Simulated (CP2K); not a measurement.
# Core excitations of azetidine, part 2 of 2

Where do the core excitations of azetidine lie (C K edge), and which settings decide that?

CP2K 2026.2; core excitations of azetidine by linear-response TDDFT with core-valence separation.

So far. Step 2 (Relaxing the start structure): The optimisation converged. Bond lengths (Å): C1–C2 1.548, C1–C4 1.549, C2–N3 1.493, N3–C4 1.493, C–H 1.095 to 1.105, N–H 1.022. Step 4 (GW2X correction, C K edge): Against PBEh(45%) in aug-cc-pVDZ, the leading lines move by +6.02 eV (C1, to 290.27) and +6.05 eV (C2, to 290.38).

## (5) Another functional, C K edge

Level of this step: core excitations by linear-response TDDFT with core-valence separation, all-electron GAPW, PBEh(60%) (CP2K).

Changed: functional from PBEh(45%) to PBEh(60%).

Input file run.inp:

```
&GLOBAL
  PROJECT mol
  RUN_TYPE ENERGY
  PRINT_LEVEL LOW
  PREFERRED_DIAG_LIBRARY SCALAPACK
&END GLOBAL
&FORCE_EVAL
  &DFT
    BASIS_SET_FILE_NAME EMSL_BASIS_SETS
    POTENTIAL_FILE_NAME POTENTIAL
    AUTO_BASIS RI_XAS MEDIUM
    CHARGE 0
    &MGRID
      CUTOFF 300
      REL_CUTOFF 50
      NGRIDS 5
    &END MGRID
    &QS
      METHOD GAPW
    &END QS
    &POISSON
      PERIODIC NONE
      PSOLVER WAVELET
    &END POISSON
    &SCF
      SCF_GUESS ATOMIC
      EPS_SCF 1.0E-07
      MAX_SCF 60
    &END SCF
    &XC
      &XC_FUNCTIONAL
        &HYB_GGA_XC_PBEH
          _BETA 0.60
        &END HYB_GGA_XC_PBEH
      &END XC_FUNCTIONAL
      &HF
        FRACTION 0.6
        &MEMORY
          MAX_MEMORY 3600
        &END MEMORY
      &END HF
    &END XC
    &XAS_TDP
      &DONOR_STATES
        DEFINE_EXCITED BY_INDEX
        ATOM_LIST 1 2
        STATE_TYPES 1s 1s
        N_SEARCH 4
        LOCALIZE
      &END DONOR_STATES
      TAMM_DANCOFF T
      N_EXCITED 30
      GRID C 150 200
      &KERNEL
        RI_REGION 3
        &XC_FUNCTIONAL
          &HYB_GGA_XC_PBEH
            _BETA 0.60
          &END HYB_GGA_XC_PBEH
        &END XC_FUNCTIONAL
        &EXACT_EXCHANGE
          FRACTION 0.6
        &END EXACT_EXCHANGE
      &END KERNEL
    &END XAS_TDP
    &LOCALIZE
    &END LOCALIZE
  &END DFT
  &SUBSYS
    &CELL
      ABC 12 12 12
      PERIODIC NONE
    &END CELL
    &TOPOLOGY
      &CENTER_COORDINATES
      &END CENTER_COORDINATES
    &END TOPOLOGY
    &COORD
      C    -0.011746    0.824383   -0.539582
      C     1.057426   -0.096874    0.097150
      N     0.030246   -1.176999    0.174050
      C    -1.054257   -0.158474    0.050232
      H    -0.049162    1.864621   -0.200102
      H     0.015079    0.796719   -1.634693
      H     1.943510   -0.352186   -0.501633
      H     1.389895    0.278556    1.081666
      H     0.026113   -1.714278    1.043246
      H    -1.451396    0.197983    1.017491
      H    -1.895707   -0.463450   -0.587823
    &END COORD
    &KIND C
      BASIS_SET aug-cc-pVDZ
      POTENTIAL ALL
    &END KIND
    &KIND N
      BASIS_SET aug-cc-pVDZ
      POTENTIAL ALL
    &END KIND
    &KIND H
      BASIS_SET aug-cc-pVDZ
      POTENTIAL ALL
    &END KIND
  &END SUBSYS
&END FORCE_EVAL
```

Started as:

```console
> OMP_NUM_THREADS=2 cp2k.psmp -i run.inp -o run.out
```

Numbers of over 12 decimals in the logs are rounded to 6 here.

The program printed:

```text
 [... SCF ...]
 Total energy:                                              -173.097318
 [...]
  # Start of calculations for donor state of type 1s for atom   1 of kind C
    The following localized MO(s) have been associated with the donor state(s)
    based on the overlap with the components of a minimal STO basis:
                                             Spin   MO index     overlap(sum)
                                                1          4          0.99260
[...]
Mulliken population analysis retricted to the associated MO(s) yields:
                                                  Spin  MO index     charge
                                                     1         3      0.994
    Calculations done:
    First singlet XAS excitation energy (eV):                288.979546
  !===========================================================================!
  !     End of TDDFPT driven X-rays absorption spectroscopy calculations      !
  !===========================================================================!
 ENERGY| Total FORCE_EVAL ( QS ) energy [hartree]           -173.097318
```

Elapsed: 53 s, on 2 threads of Arm Neoverse V1, shared host; peak memory 1.5 GiB; 91 s of CPU time.

Against PBEh(45%) in aug-cc-pVDZ, the leading line moves by +4.65 eV, to 288.98 eV; the strength of C2's goes from 0.0127 to 0.0320, so the two may not be the same state. For C1 the rule picks another line of the list in the two runs, so no shift is given. The next line of C2 over the strength cut lies 0.27 eV higher, against 0.37.

## (6) Another basis, C K edge

Changed: basis from aug-cc-pVDZ to 6-31G*.

Input file run.inp:

```
&GLOBAL
  PROJECT mol
  RUN_TYPE ENERGY
  PRINT_LEVEL LOW
  PREFERRED_DIAG_LIBRARY SCALAPACK
&END GLOBAL
&FORCE_EVAL
  &DFT
    BASIS_SET_FILE_NAME EMSL_BASIS_SETS
    POTENTIAL_FILE_NAME POTENTIAL
    AUTO_BASIS RI_XAS MEDIUM
    CHARGE 0
    &MGRID
      CUTOFF 300
      REL_CUTOFF 50
      NGRIDS 5
    &END MGRID
    &QS
      METHOD GAPW
    &END QS
    &POISSON
      PERIODIC NONE
      PSOLVER WAVELET
    &END POISSON
    &SCF
      SCF_GUESS ATOMIC
      EPS_SCF 1.0E-07
      MAX_SCF 60
    &END SCF
    &XC
      &XC_FUNCTIONAL
        &HYB_GGA_XC_PBEH
          _BETA 0.45
        &END HYB_GGA_XC_PBEH
      &END XC_FUNCTIONAL
      &HF
        FRACTION 0.45
        &MEMORY
          MAX_MEMORY 3600
        &END MEMORY
      &END HF
    &END XC
    &XAS_TDP
      &DONOR_STATES
        DEFINE_EXCITED BY_INDEX
        ATOM_LIST 1 2
        STATE_TYPES 1s 1s
        N_SEARCH 4
        LOCALIZE
      &END DONOR_STATES
      TAMM_DANCOFF T
      N_EXCITED 30
      GRID C 150 200
      &KERNEL
        RI_REGION 3
        &XC_FUNCTIONAL
          &HYB_GGA_XC_PBEH
            _BETA 0.45
          &END HYB_GGA_XC_PBEH
        &END XC_FUNCTIONAL
        &EXACT_EXCHANGE
          FRACTION 0.45
        &END EXACT_EXCHANGE
      &END KERNEL
    &END XAS_TDP
    &LOCALIZE
    &END LOCALIZE
  &END DFT
  &SUBSYS
    &CELL
      ABC 12 12 12
      PERIODIC NONE
    &END CELL
    &TOPOLOGY
      &CENTER_COORDINATES
      &END CENTER_COORDINATES
    &END TOPOLOGY
    &COORD
      C    -0.011746    0.824383   -0.539582
      C     1.057426   -0.096874    0.097150
      N     0.030246   -1.176999    0.174050
      C    -1.054257   -0.158474    0.050232
      H    -0.049162    1.864621   -0.200102
      H     0.015079    0.796719   -1.634693
      H     1.943510   -0.352186   -0.501633
      H     1.389895    0.278556    1.081666
      H     0.026113   -1.714278    1.043246
      H    -1.451396    0.197983    1.017491
      H    -1.895707   -0.463450   -0.587823
    &END COORD
    &KIND C
      BASIS_SET 6-31G*
      POTENTIAL ALL
    &END KIND
    &KIND N
      BASIS_SET 6-31G*
      POTENTIAL ALL
    &END KIND
    &KIND H
      BASIS_SET 6-31G*
      POTENTIAL ALL
    &END KIND
  &END SUBSYS
&END FORCE_EVAL
```

The program printed:

```text
 [... SCF ...]
 Total energy:                                              -173.049050
 [...]
  # Start of calculations for donor state of type 1s for atom   1 of kind C
    The following localized MO(s) have been associated with the donor state(s)
    based on the overlap with the components of a minimal STO basis:
                                             Spin   MO index     overlap(sum)
                                                1          4          0.99727
[...]
Mulliken population analysis retricted to the associated MO(s) yields:
                                                  Spin  MO index     charge
                                                     1         3      0.998
    Calculations done:
    First singlet XAS excitation energy (eV):                285.166338
  !===========================================================================!
  !     End of TDDFPT driven X-rays absorption spectroscopy calculations      !
  !===========================================================================!
 ENERGY| Total FORCE_EVAL ( QS ) energy [hartree]           -173.049050
```

Wall time 30 s (2 threads); peak memory 1 GiB; 46 s of CPU time.

Against PBEh(45%) in aug-cc-pVDZ, the leading line moves by +0.84 eV, to 285.17 eV; the strength of C2's goes from 0.0127 to 0.0382, so the two may not be the same state. For C1 the rule picks another line of the list in the two runs, so no shift is given. The next line of C2 over the strength cut lies 0.64 eV higher, against 0.37.

```tsv
atom	energy (eV)	states	strength, one atom
C1 (bonded to 2 C and 2 H)	285.22	1	0.0264
	285.38	1	0.0308
	285.48	1	0.0389
	287.85	1	0.0192
C2 (bonded to C, N and 2 H), 2 alike	285.17	1	0.0382
	285.81	1	0.0338
	286.30	1	0.0297
	287.21	1	0.0094
```

## (7) Another input, C K edge

In this try the input is made faulty on purpose, to show what that does.

Input file run.inp:

```
&GLOBAL
  PROJECT mol
  RUN_TYPE ENERGY
  PRINT_LEVEL LOW
  PREFERRED_DIAG_LIBRARY SCALAPACK
&END GLOBAL
&FORCE_EVAL
  &DFT
    BASIS_SET_FILE_NAME EMSL_BASIS_SETS
    POTENTIAL_FILE_NAME POTENTIAL
    AUTO_BASIS RI_XAS MEDIUM
    CHARGE 0
    &MGRID
      CUTOFF 300
      REL_CUTOFF 50
      NGRIDS 5
    &END MGRID
    &QS
      METHOD GAPW
    &END QS
    &POISSON
      PERIODIC NONE
      PSOLVER WAVELET
    &END POISSON
    &SCF
      SCF_GUESS ATOMIC
      EPS_SCF 1.0E-07
      MAX_SCF 60
    &END SCF
    &XC
      &XC_FUNCTIONAL
        &HYB_GGA_XC_PBEH
          _BETA 0.45
        &END HYB_GGA_XC_PBEH
      &END XC_FUNCTIONAL
      &HF
        FRACTION 0.45
        &MEMORY
          MAX_MEMORY 3600
        &END MEMORY
      &END HF
    &END XC
    &XAS_TDP
      &DONOR_STATES
        DEFINE_EXCITED BY_INDEX
        ATOM_LIST 1 2
        STATE_TYPES 1s 1s
        N_SEARCH 4
        LOCALIZE
      &END DONOR_STATES
      TAMM_DANCOFF T
      N_EXCITED 30
      GRID C 150 200
      &KERNEL
        RI_REGION 3
        &XC_FUNCTIONAL
          &HYB_GGA_XC_PBEH
            _BETA 0.45
          &END HYB_GGA_XC_PBEH
        &END XC_FUNCTIONAL
        &EXACT_EXCHANGE
          FRACTION 0.45
        &END EXACT_EXCHANGE
      &END KERNEL
    &END XAS_TDP
    &LOCALIZE
    &END LOCALIZE
  &END DFT
  &SUBSYS
    &CELL
      ABC 12 12 12
      PERIODIC NONE
    &END CELL
    &TOPOLOGY
      &CENTER_COORDINATES
      &END CENTER_COORDINATES
    &END TOPOLOGY
    &COORD
      C    -0.011746    0.824383   -0.539582
      C     1.057426   -0.096874    0.097150
      N     0.030246   -1.176999    0.174050
      C    -1.054257   -0.158474    0.050232
      H    -0.049162    1.864621   -0.200102
      H     0.015079    0.796719   -1.634693
      H     1.943510   -0.352186   -0.501633
      H     1.389895    0.278556    1.081666
      H     0.026113   -1.714278    1.043246
      H    -1.451396    0.197983    1.017491
      H    -1.895707   -0.463450   -0.587823
    &END COORD
    &KIND C
      BASIS_SET 3-21G*
      POTENTIAL ALL
    &END KIND
    &KIND N
      BASIS_SET 3-21G*
      POTENTIAL ALL
    &END KIND
    &KIND H
      BASIS_SET 3-21G*
      POTENTIAL ALL
    &END KIND
  &END SUBSYS
&END FORCE_EVAL
```

The program printed:

```text
 [... SCF ...]
 Total energy:                                              -172.100848
 [...]
  # Start of calculations for donor state of type 1s for atom   1 of kind C
    The following localized MO(s) have been associated with the donor state(s)
    based on the overlap with the components of a minimal STO basis:
                                             Spin   MO index     overlap(sum)
                                                1          4          0.99161
[...]
Mulliken population analysis retricted to the associated MO(s) yields:
                                                  Spin  MO index     charge
                                                     1         3      0.994
    Calculations done:
    First singlet XAS excitation energy (eV):                283.914906
  !===========================================================================!
  !     End of TDDFPT driven X-rays absorption spectroscopy calculations      !
  !===========================================================================!
 ENERGY| Total FORCE_EVAL ( QS ) energy [hartree]           -172.100848
```

Elapsed: 23 s, on 2 threads; peak memory 1 GiB.

The input has a fault: the basis is far too small. Against PBEh(45%) in aug-cc-pVDZ, the leading line moves by -0.41 eV, to 283.92 eV; the strength of C2's goes from 0.0127 to 0.0407, so the two may not be the same state. For C1 the rule picks another line of the list in the two runs, so no shift is given. The next line of C2 over the strength cut lies 0.87 eV higher, against 0.37.

```tsv
atom	energy (eV)	states	strength, one atom
C1 (bonded to 2 C and 2 H)	284.17	1	0.0270
	284.22	1	0.0427
	284.33	1	0.0331
	287.01	1	0.0167
C2 (bonded to C, N and 2 H), 2 alike	283.92	1	0.0407
	284.79	1	0.0362
	285.33	1	0.0339
	286.20	1	0.0069
```

## (8) The C K edge level by level

```tsv
level	exact exchange (%)	C1 (eV)	C2 (eV)
PBEh(45%)	45	284.25*	284.33
PBEh(60%)	60	288.59	288.98
PBEh(45%) + GW2X	45	290.27*	290.38
```

Leading lines; a star marks one with a weaker line over the strength cut below it.

## (9) Outcome

```yaml
c_1s_ionisation_energy_pbeh_45_gw2x: C1 291.79 and C2 292.47 eV
c_k_edge_leading_lines_pbeh_45_gw2x: C1 290.27 eV and C2 290.38 eV
```

**Reading.** At PBEh(45%) + GW2X the leading lines run from C1 (bonded to 2 C and 2 H) to C2 (bonded to C, N and 2 H) over 0.11 eV. Lines are vertical, at one geometry, with no vibrational structure. GW2X ionisation energies and lines can be off by 1 to 2 eV either way, and a good line position may hide errors that cancel. These values hold no scalar relativity, about 0.1 eV for C 1s. Rydberg lines, and the discretised continuum above threshold, depend on the basis and the box.

[Banner, clock and machine lines of the logs are left out without a mark of their own.]

[Logs are printed without paths, hosts, clocks, repeated set-up lines and the standing remarks that a program may print on its own settings, such as how far it seeks lower states.]

[Hosts, paths, dates, database ids (printed as entryN), source tags and the programs' standing remarks are cut or masked in the printed files.]
